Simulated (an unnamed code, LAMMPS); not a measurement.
# How settings change the result for glassy 68TiO2-32SiO2 (mol %) (84 atoms), part 2 of 3

One fixed geometry of glassy 68TiO2-32SiO2 (mol %) (84 atoms) is solved on a ladder of settings. A setting counts as converged where the r.m.s. difference of forces stays under 1 % of the r.m.s. force.

unnamed code; Kohn-Sham DFT, PBE, PAW (set soft_2), plane waves.

The cell: 19 Ti, 9 Si and 56 O. The quench rate of 10 K/ps far exceeds what a furnace or splat quench reaches. The starting topology of bonds comes from the classical model. The Brillouin zone is sampled at Γ only, in a cell whose shortest periodic width is 10 Å.

So far. Step 4 (Dispersion D3(BJ)): Forces differ from the reference by 5.2 meV/Å r.m.s., 0.46 % of their size; the pressure by -2.1 GPa.

## (5) Support functions low

With localised support functions most steps grow linearly with size, though the diagonalisation grows faster unless the density matrix is cut; this run measures error and cost at this size.

This step: Kohn-Sham DFT, PBE, PAW (set soft_2), localised support functions (low) (unnamed code).

input.yaml reads:

```yaml
crystal:
  lattice:
    - [10.48081, 0.0, 0.0]
    - [0.0, 10.48081, 0.0]
    - [0.0, 0.0, 10.48081]
  atoms:
    [... the 84 atom lines of step 3 ...]
kpoints:
  mp_grid: { grid: [1, 1, 1] }
hamiltonian:
  xc: pbe
scf:
  occupations: { method: fermi_dirac, width: 0.05 }
  eigensolver: { kind: { support_functions: { accuracy: low } } }
  max_iter: 150
output:
  forces: true
  stress: true
  populations: true
  dos:
    method: { smearing: { sigma: 0.15 } }
    de: 0.1
    projected: { site_lists: { O: [O], Si: [Si], Ti: [Ti] } }
  eigenvalues: true
```

Started as:

```bash
dft run input.yaml --threads 4 --pin off --max-ram 8192MiB --backend cpu --events-out ev --progress --plain --runs-dir out
```

Numbers of over 12 decimals in the logs are rounded to 6 here.

What it wrote:

```text
Warning: scf.eigensolver.kind.support_functions: disabling space-group detection — the functions' gradient is summed over unrotated k-points, so no spatial operation reduces the k-mesh or symmetrises the density; time reversal is kept, so that k and −k are solved as one point where they differ and the mesh holds both, and exact exchange and, on two spinor components, a DFT+U term hold to it where the run has them: [...]
settings of this run that can trade accuracy for cost: scf.eigensolver.kind.support_functions; scf.eigensolver.kind.support_functions.accuracy: low [...]
[...]
Crystal: 84 atoms, lattice volume = 1151.290 Å³
Basis set: ecut = 420 eV, 22575 PW (Γ), exchange–correlation on 150×150×150 points (8 copies of the dense FFT grid, shifted against one another)
Bands: 360, of which v1, the nominal top of the filled ones, is band 300 counted from 1 (299 counted from 0)
Symmetry: 1 space group operations
k-points: 1
[...]
SCF iter   1: F=—  HF=-85083.010655 eV  |F-HF|=—  |Δ(HF+E_count)|=         —  Δρ=8.28e-2  dr2=1.26e2  ethr=1.00e-1
[...]
SCF iter  12: F=—  HF=-85089.864280 eV  |F-HF|=—  |Δ(HF+E_count)|=   1.01e-3  Δρ=3.87e-5  dr2=4.39e-5  ethr=2.40e-8  κ⁻¹=5.8e-5(r=7)
SCF iter  13: F=-85089.865038 eV  HF=-85089.865036 eV  |F-HF|=1.67e-6  |Δ(HF+E_count)|=   7.56e-4  Δρ=1.90e-5  dr2=1.10e-5  ethr=7.31e-9
SCF 1 converged in 13 iterations: F = -85089.877705 eV  dr2 = 1.10e-5
[...]
output.dos: on the support functions the solved levels are converged up to 2.572 eV from the Fermi level, so that the curves end at 1.746 eV, below the run's highest bands: a larger scf.n_extra_bands or scf.max_iter (beside forces or a stress its default or more) can extend them
SCF converged after 13 iterations
Stability not checked: this state was not tested for a lower state beside it, because the mixer in use, unlike msr1, does not test its closes by its own steps (another_mixer; see scf.mixing.algorithm and scf.lower_state_search)
Free energy (F): -85089.877705 eV
[...]
Internal energy: -85089.877705 eV  (E = F + TS)
E sigma→0 (E₀):  -85089.877705 eV
Fermi energy:    5.809163 eV
[...]
Σ components = -85089.877705   (vs F -85089.877705, Δ=0.00e0)
--- Forces (eV/Å), atoms counted from 1 ---
  atom   1  Ti     0.10302745    -0.47693111     0.69381004
  atom   2  Ti    -0.75070760     0.57809646    -0.55075704
  atom   3  Ti    -0.05909466     0.71165451     0.55695036
  atom   4  Ti     0.80560401    -1.00114638     0.25143404
[...]
atom  84  O      0.12494735     0.75800437     1.32845366
  max |Σ_I F_I| component: 1.85e-3 eV/Å
--- Stress (GPa, compression-positive) ---
        9.588462      -0.635858      -0.880959
       -0.635858       8.022994      -0.757066
       -0.880959      -0.757066       6.436191
  P = ⅓ Tr σ = 8.0159 GPa (80.159 kbar)
--- Band table (eV) ---
[...]
--- Löwdin populations: 84 sites ---
  site symbol       q [e]
     0     Ti     10.6249
     1     Ti     10.6704
     2     Ti     10.6324
[...]
83      O      6.7180
  spilling = 0.005960 (of n_electrons = 600.000000)
[...]
```

Elapsed: 2.3 min, on 4 threads of INTEL XEON PLATINUM 8581C at 2.10GHz (Emerald Rapids), shared host; peak memory 3.2 GiB.

The program notes that the band table was not solved further than the SCF left it and it switched symmetry off.

Keys that differ from the reference: support_functions.accuracy = "low" and scf.max_iter = 150.

Forces differ from the reference by 1.7 meV/Å r.m.s., 0.15 % of their size, well within a tolerance of 1 %; the energy by -5.2 meV/atom. It took 2.3 min and 13 cycles; the reference's time can't be set against it, since the two runs asked for unlike analyses. The two runs also began from different starting densities, which bears on cycles and time.

## (6) Cutoff 200 eV

The basis is cut, and this run measures the price in accuracy. It goes from 420 to 200 eV.

This step: Kohn-Sham DFT, PBE, PAW (set soft_2), plane waves (unnamed code).

input.yaml, the sections that differ from step 5:

```yaml
scf:
  occupations: { method: fermi_dirac, width: 0.05 }
output:
  forces: true
  stress: true
  populations: intrinsic
  dos:
    method: { smearing: { sigma: 0.1 } }
    de: 0.1
    projected: { site_lists: { O: [O], Si: [Si], Ti: [Ti] } }
  eigenvalues: true
basis:
  ecutwfc: "200 eV"
# crystal, kpoints, hamiltonian: as in step 5
```

What it wrote:

```text
Warning: basis.ecutwfc = 200 eV is below the records' recommended 420 eV, and the density's cutoff is lower with it unless basis.ecutrho_ratio is high enough to keep the records' density cutoff: compare with a run at a higher cutoff
[...]
Crystal: 84 atoms, lattice volume = 1151.290 Å³
Basis set: ecut = 200 eV, 7441 PW (Γ), exchange–correlation on 100×100×100 points (8 copies of the dense FFT grid, shifted against one another)
Bands: 384, of which v1, the nominal top of the filled ones, is band 300 counted from 1 (299 counted from 0)
Symmetry: 1 space group operations
[...]
k-points: 1
[...]
SCF iter   1: F=—  HF=-84666.740679 eV  |F-HF|=—  |Δ(HF+E_count)|=         —  Δρ=1.36e-1  dr2=8.45e1  ethr=1.77e-3  ⟨swp⟩=6.0  Hψ=1451  notcnv=0  defer=36
[...]
SCF iter  13: F=-84633.737521 eV  HF=-84633.737522 eV  |F-HF|=1.05e-8  |Δ(HF+E_count)|=   9.99e-8  Δρ=3.01e-6  dr2=6.62e-8  ethr=1.67e-11  ⟨swp⟩=9.0  Hψ=1831  notcnv=0
SCF 1 converged in 13 iterations: F = -84633.737521 eV  dr2 = 6.62e-8
[...]
SCF converged after 13 iterations
Free energy (F): -84633.737521 eV
[...]
Internal energy: -84633.737521 eV  (E = F + TS)
E sigma→0 (E₀):  -84633.737521 eV
Fermi energy:    5.973363 eV
[...]
--- Forces (eV/Å), atoms counted from 1 ---
  atom   1  Ti     0.02339502    -2.45927434     1.52727519
  atom   2  Ti    -0.88152612     0.60385943    -0.13148138
  atom   3  Ti    -0.01827177    -0.55822593     0.95684054
  atom   4  Ti     1.14789566    -0.88926621     0.14179600
  atom   5  Ti     0.81728057     0.30433889    -1.76172982
  atom   6  Ti    -1.20185923    -2.93465161     1.49771560
  atom   7  Ti    -0.46909137    -0.51445598     1.52099379
  atom   8  Ti    -2.22715784     3.71480021    -3.24782883
  atom   9  Ti    -0.18418014     0.80355253    -1.04134810
  atom  10  Ti    -0.54858911     1.97463531     0.11257753
  atom  11  Ti    -1.98829313     0.92901064     3.74546002
  atom  12  Ti     1.46037650     0.96110115     1.86968248
  atom  13  Ti     0.45362456    -1.49526952     0.59340033
  atom  14  Ti     0.49187486     2.98552265    -0.42921294
[...]
atom  83  O     -1.48925964     0.29925146    -1.33782279
  atom  84  O      0.55681171    -0.02789096     1.37274511
  max |Σ_I F_I| component: 1.44e-3 eV/Å
--- Stress (GPa, compression-positive) ---
       21.556486      -0.326619      -0.493980
       -0.326619      19.027586      -1.151270
       -0.493979      -1.151270      17.058057
  P = ⅓ Tr σ = 19.2140 GPa (192.140 kbar)
--- Band table (eV) ---
[...]
--- intrinsic populations: 84 sites ---
  site symbol       q [e]
     0     Ti     10.6477
     1     Ti     10.6995
     2     Ti     10.6587
[...]
83      O      6.8079
  spilling = 0.000000 (of n_electrons = 600.000000)
```

The job ended after 6.8 s (4 threads; peak memory 0.78 GiB).

The program notes that the cutoff lies under the one recommended for these potentials.

Forces differ from the reference by 740 meV/Å r.m.s., 65 % of their size, far over a tolerance of 1 %; the energy by +5425 meV/atom, the pressure by +11 GPa and the gap by +0.019 eV. The setting is coarser than the default on purpose.

## (7) Charge +1 (smearing 0.025 eV, spin polarised)

One electron is taken out with the atoms held, which probes the frontier levels; spin is allowed. Besides, the occupations change to fermi-dirac smearing of 0.025 eV.

input.yaml, the sections that differ from step 6:

```yaml
total_charge: 1
scf:
  occupations: { method: fermi_dirac, width: 0.025 }
  lower_state_search: "off"
output:
  forces: true
  stress: true
  populations: true
  dos:
    method: { smearing: { sigma: 0.15 } }
    de: 0.1
    projected: { site_lists: { O: [O], Si: [Si], Ti: [Ti] } }
  eigenvalues: true
  write_density: true
  write_potential: true
  volumetric_format: npy
magnetization:
  spin_polarized: true
# crystal, kpoints, hamiltonian: as in step 6
# basis: removed
```

What it wrote:

```text
band count auto-derived: 403 (N_el = 599.0; filled up to band 300; 384 by the electrons, moments and atoms)
[...]
Crystal: 84 atoms, lattice volume = 1151.290 Å³
Basis set: ecut = 420 eV, 22575 PW (Γ), exchange–correlation on 144×144×144 points (8 copies of the dense FFT grid, shifted against one another)
Bands: 403, of which v1, the nominal top of the filled ones, is band 300 counted from 1 (299 counted from 0)
Symmetry: 1 space group operations
[...]
k-points: 1
[...]
SCF iter   1: F=—  HF=-85132.645955 eV  |F-HF|=—  |Δ(HF+E_count)|=         —  Δρ=4.27e-2 (↑4.27e-2 ↓4.27e-2)  dr2=1.53e2  dr2_m=0.00e0  M=0.000 μB ∫|m|=0.000 μB  β_m=0.30  ethr=3.10e-3  ⟨swp⟩=5.0  Hψ=1443  notcnv=0  defer=59
[...]
spin=Collinear: Resta preconditioning applied to the charge; magnetization (m = ρ↑ − ρ↓) channel mixes plain (no charge-response kernel on spin).
SCF iter   2: F=—  HF=-85107.756102 eV  |F-HF|=—  |Δ(HF+E_count)|=    2.49e1  Δρ=2.76e-2 (↑2.76e-2 ↓2.76e-2)  dr2=5.75e1  dr2_m=0.00e0  M=0.000 μB ∫|m|=0.000 μB  β_m=0.50  ethr=3.10e-3  ⟨swp⟩=2.0  Hψ=639  notcnv=0  defer=96
SCF iter   3: F=—  HF=-85097.787035 eV  |F-HF|=—  |Δ(HF+E_count)|=    9.97e0  Δρ=2.28e-2 (↑2.28e-2 ↓2.28e-2)  dr2=3.05e1  dr2_m=0.00e0  M=0.000 μB ∫|m|=0.000 μB  β_m=0.43  ethr=3.10e-3  ⟨swp⟩=3.0  Hψ=704  notcnv=0  defer=94
[...]
SCF iter  28: F=-85093.737855 eV  HF=-85093.737855 eV  |F-HF|=5.63e-9  |Δ(HF+E_count)|=  6.55e-10  Δρ=6.75e-7 (↑1.57e-7 ↓6.75e-7)  dr2=7.94e-9  dr2_m=1.26e-9  M=0.975 μB ∫|m|=1.158 μB  β_m=0.47  ethr=1.08e-11  ⟨swp⟩=5.5  Hψ=3653  notcnv=0
SCF iter  29: F=-85093.737855 eV  HF=-85093.737855 eV  |F-HF|=5.97e-10  |Δ(HF+E_count)|=  2.33e-10  Δρ=2.50e-7 (↑1.13e-7 ↓2.50e-7)  dr2=1.17e-9  dr2_m=1.95e-10  M=0.975 μB ∫|m|=1.158 μB  ethr=1.33e-12  ⟨swp⟩=4.0  Hψ=3413  notcnv=0
SCF 1 converged in 29 iterations: F = -85093.737855 eV  dr2 = 1.17e-9
[...]
SCF converged after 29 iterations
Magnetization: 0.9747 μB (299.9874 up, 299.0126 down)
Absolute magnetization: 1.1587 μB (∫|ρ↑−ρ↓|, with the PAW one-centre terms)
[...]
Per-site moments (μB) at R_I (Å): [(-0.000332868, 0.739527), (5.286764838889971e-5, 0.727392), (1.2918032154322227e-5, 0.731387), (-0.000356122, 0.727840), (-0.0013458, [...]
Free energy (F): -85093.737855 eV
[...]
Internal energy: -85093.701317 eV  (E = F + TS)
E sigma→0 (E₀):  -85093.719586 eV
Entropy (-TS):   -0.036539 eV (-0.435 meV/atom)
Fermi energy:    4.037160 eV
[...]
Σ components = -85093.737855   (vs F -85093.737855, Δ=0.00e0)
--- Forces (eV/Å), atoms counted from 1 ---
  atom   1  Ti     0.12906183    -0.12628959     0.73289186
  atom   2  Ti    -0.80752181     0.59160909    -0.44281401
  atom   3  Ti    -0.05978761     0.71721982     0.54809068
  atom   4  Ti     0.72432127    -0.91561831     0.01195296
[...]
atom  84  O     -0.51314238     0.89330379     1.18414499
  max |Σ_I F_I| component: 9.38e-6 eV/Å
--- Stress (GPa, compression-positive) ---
        9.934579      -0.444769      -0.981270
       -0.444769       8.699103      -0.676592
       -0.981270      -0.676592       6.844611
  P = ⅓ Tr σ = 8.4928 GPa (84.928 kbar)
--- Band table (eV) ---
[...]
--- Löwdin populations: 84 sites ---
  site symbol       q [e]    m [muB]
     0     Ti     10.6166    -0.0006
     1     Ti     10.6615     0.0001
     2     Ti     10.6235    -0.0001
[...]
83      O      6.6586     0.1533
  spilling = 0.005878 (of n_electrons = 599.000000)
```

It took 40 s on 4 threads; peak memory 2.6 GiB; 2.5 min of CPU time.

The program notes that spin was on with no starting moments.

Keys that differ from the reference: magnetization.spin_polarized = true, scf.lower_state_search = "off", scf.occupations.width = 0.025 and total_charge = 1.

Forces differ from the reference by 277 meV/Å r.m.s., 25 % of their size. It took 2.9 times the reference's time (shared host, so rough). The two runs also began from different starting densities, which bears on cycles and time. The charged cell sits on a uniform background, and 3 levels, counted over both spins, are partly filled, with a moment of 0.97 μB; smearing, self-interaction or a start without moments can each leave the charge so.

Numbers from this run:

- free energy: -85093.7379 eV
- free energy per atom: -1013.0207 eV/atom
- SCF cycles: 29
- pressure: 8.493 GPa
- r.m.s. force component: 1.094 eV/Å
- longest force: 4.748 eV/Å
- Fermi energy: 4.037 eV
- levels partly filled by over 2 per cent: 3
- total moment: 0.9747 μB
- absolute moment: 1.159 μB
- spilling of the projection: 0.005878

Length of the force by element and coordination:

```csv
element,coordination,atoms,mean length of the force (eV/Å),spread,least,most
O,all,56,1.45,0.910,0.169,3.93
O,2,49,1.46,0.923,0.169,3.93
O,3,7,1.37,0.804,0.568,3.13
Si,all,9,2.77,0.716,1.87,4.37
Ti,all,19,1.59,0.922,0.755,4.75
Ti,4,12,1.82,1.04,0.805,4.75
Ti,5,7,1.20,0.456,0.755,2.21
```

Löwdin charges by element and coordination (they lack the spilled electrons, 0.042 e an atom on average):

```csv
element,coordination,atoms,mean charge (e),spread,least,most
O,all,56,-0.661,0.0628,-0.791,-0.550
O,2,49,-0.656,0.0639,-0.791,-0.550
O,3,7,-0.698,0.0373,-0.752,-0.649
Si,all,9,1.72,0.0158,1.68,1.74
Ti,all,19,1.37,0.0263,1.34,1.44
Ti,4,12,1.36,0.0204,1.34,1.40
Ti,5,7,1.39,0.0266,1.35,1.44
```

Magnetic moments by element and coordination:

```csv
element,coordination,atoms,mean moment (μB),spread,least,most
O,all,56,0.0147,0.0389,2.0e-4,0.270
O,2,49,0.0163,0.0413,2.0e-4,0.270
O,3,7,0.0035,0.0028,7.0e-4,0.009
Si,all,9,-2.0e-4,2.0e-4,-5.0e-4,0
Ti,all,19,-0.0022,0.004,-0.0141,1.0e-4
Ti,4,12,-0.0018,0.0038,-0.0141,1.0e-4
Ti,5,7,-0.0029,0.0043,-0.0126,0
```

Density of states as counts of states in windows of 1 eV (from the Fermi level), total and the larger projections:

```csv
from (eV),to (eV),total up,total down,O p,Ti d
-10,-8,0.0,0.0,0.0,0.0
-8,-7,2.2,2.2,2.8,0.2
-7,-6,5.5,5.5,7.1,0.9
-6,-5,4.2,4.1,5.9,0.8
-5,-4,23.2,23.3,33.9,5.9
-4,-3,34.8,34.1,50.3,15.1
-3,-2,34.5,34.6,56.8,9.2
-2,-1,37.0,36.6,65.6,5.5
-1,0,26.5,26.7,50.2,1.9
0,1,0.1,0.9,1.0,0.0
1,2,0.0,0.0,0.0,0.0
2,3,1.4,1.4,0.2,2.4
3,4,24.5,24.4,5.5,40.5
4,5,26.9,26.9,8.8,39.9
```

Between -26 and -10 eV lie 112 more states.

The stored curve holds about 447 of the 599 electrons; the rest, give or take the few that broadening carries across the Fermi level, lie in deeper levels below its range.

The levels nearest the highest filled one (over half full), pooled over k-points and spins:

```csv
level less the highest filled one (eV),occupation
-0.135,0.999
-0.100,0.996
-0.081,0.992
-0.0781,0.991
-0.0205,0.918
0,0.831
0.0642,0.273
3.01,0
3.01,0
3.12,0
3.12,0
3.20,0
```

Spin density in the bc plane at fractional x = 0.681, with atoms of Ti and Si and O within 0.2 Å of it.

Values in units of 1e-2 e/Å³, 13 rows by 16 columns, each cell a mean:
```
 0.0  0.0  0.0  0.0  0.0  0.0 -0.4 -0.6 -0.3  0.4  0.7  0.1  0.0  0.0  0.1  0.0
 0.0  0.0  0.0  0.0  0.1  0.2 -0.5 -1.0 -0.4  1.9  1.8  0.3  0.0  0.0  0.0  0.0
 0.1  0.2  0.0  0.0  0.5  1.3  0.0 -0.1  0.0  0.3  0.3  0.0  0.0  0.0  0.0  0.0
 0.2  0.3  0.0  0.0  0.0  0.0  0.0  0.0  0.0  0.0  0.0  0.1  1.2  0.3  0.0  0.0
 0.0  0.0  0.0  0.0  0.0  0.0  0.0  0.0  0.0  0.0  0.0  0.0  0.4  0.7  0.0  0.0
 0.0  0.0  0.0  1.2  3.7  0.3  0.0  0.0  0.0  0.0  0.0  0.0  0.0  0.0  0.0  0.0
 0.0  0.0  0.0  0.2  0.5  0.1  0.0  0.0  0.0  0.0  0.0  0.0  0.0  0.0  0.0  0.0
 0.0  0.0  0.0  0.0  0.1  0.0  0.0  0.0  0.1  0.0  0.0  0.1  0.0  0.0  0.0  0.0
 0.0  0.0  0.0  0.3  1.3  0.2  0.0  0.3  1.0  0.1  0.0  0.0  0.0  0.0  0.0  0.0
 0.0  0.0  0.0  0.1  0.1  0.0  0.0  0.1  0.8  0.1  0.0  0.0  0.0  0.0  0.0  0.0
 0.0  0.0  0.0  0.0  0.0  0.0  0.0  0.0  0.0  0.0  0.0  0.0  0.0  0.0  0.0  0.0
 0.0  0.0  0.0  0.0  0.0  0.6  1.7  0.8  0.1  0.0  0.0  0.0  0.0  0.0  0.0  0.0
 0.0  0.0  0.0  0.0  0.1  0.8  2.3  0.4  0.0  0.0  0.0  0.0  0.0  0.0  0.0  0.0
```
Columns run along b (10.5 Å), rows up along c (10.5 Å). Atoms in or near the plane, at fractional coordinates: Ti at (0.03, 0.11), Ti at (0.67, 0.57), Ti at (0.45, 0.90), Si at (0.67, 0.26), O at (0.41, 0.07), O at (0.93, 0.97), O at (0.79, 0.69), O at (0.52, 0.29), O at (0.07, 0.75), O at (0.96, 0.26).

Electrostatic potential energy in the bc plane at fractional x = 0.681, with atoms of Ti and Si and O within 0.2 Å of it. With pseudopotentials it is smooth inside the atoms' cores, unlike the true potential.

Ten even steps from '_' (-38 eV) to '@' (11 eV), each cell a mean:
```
%%@@@@@@@@@@@@@@@@@@%%**==--==**%%@@@@@@@@@@@@@@@@==____::
@@@@@@@@@@@@@@@@@@@@##--......==##@@@@@@@@@@@@@@@@**::::**
@@@@@@@@@@@@@@@@@@%%##--..__..==##@@@@@@@@@@@@%%%%**++**%%
%%@@@@@@@@@@@@%%==::--++--::--**%%@@@@@@@@@@@@%%**--::--**
##++==**%%%%%%##::__::########%%@@@@@@@@@@@@@@%%++::..::++
++____..**++==++++==**@@@@@@@@@@@@@@@@@@@@@@##****==--==**
##::..--++..__--##%%@@@@@@@@@@@@@@@@@@@@@@**..__::######%%
@@%%####**::..==##@@@@@@@@@@@@@@@@%%######++____::%%@@@@@@
@@@@@@@@%%##**++**@@@@@@@@@@@@@@%%##==::--++====##@@@@@@@@
@@@@@@@@@@%%==__..**@@@@@@@@@@@@%%==..____::**%%@@@@@@@@@@
@@@@@@@@@@@@==..::**@@@@@@@@@@@@%%==..____::**%%@@@@%%%%@@
%%@@@@@@@@@@%%**##@@@@@@@@@@@@@@%%##==::--++##%%%%##****##
**%%@@@@@@%%%%%%@@@@@@@@@@@@@@@@@@%%####**++**%%##++::::--
++%%@@@@@@%%%%%%%%@@@@@@@@@@@@@@@@@@@@%%::__..####--..__..
**%%@@@@@@@@%%##%%@@@@@@@@@@@@@@@@@@%%##--__::####==::..::
%%@@@@@@@@@@==..::##%%@@@@%%++--**%%**++++++##%%%%##++++**
##@@@@@@@@@@--__..******##++____..++..__..==##@@@@%%**----
==@@@@@@@@@@%%++++++----++**::..::==______::##@@@@@@==____
++%%%%@@@@@@@@%%##==::::==##%%##%%**..____==%%@@@@@@**....
====++##%%@@@@@@%%**====**%%@@@@@@%%******%%@@@@@@@@@@##++
....::++%%@@@@@@@@%%##****%%@@@@@@@@@@@@@@@@@@@@@@@@%%**::
____..++%%@@@@@@@@@@++..__++@@@@@@@@@@@@@@@@@@@@@@@@%%**::
::::--**%%@@@@@@@@@@++____==@@@@@@@@@@@@@@@@@@@@@@@@%%**==
****##%%@@@@@@@@@@@@%%++==**%%%%@@@@@@@@@@@@@@@@@@##::..==
```
Columns run along b (10.5 Å; values clipped at the 3rd and 97th percentile), rows up along c (10.5 Å). Atoms in or near the plane, at fractional coordinates: Ti at (0.03, 0.11), Ti at (0.67, 0.57), Ti at (0.45, 0.90), Si at (0.67, 0.26), O at (0.41, 0.07), O at (0.93, 0.97), O at (0.79, 0.69), O at (0.52, 0.29), O at (0.07, 0.75), O at (0.96, 0.26).

(Continued in part 3 of 3.)

[Logs are printed without paths, hosts, clocks, repeated set-up lines and the standing remarks that a program may print on its own settings, such as how far it seeks lower states.]

[Hosts, paths, dates, database ids (printed as entryN), source tags and the programs' standing remarks are cut or masked in the printed files.]
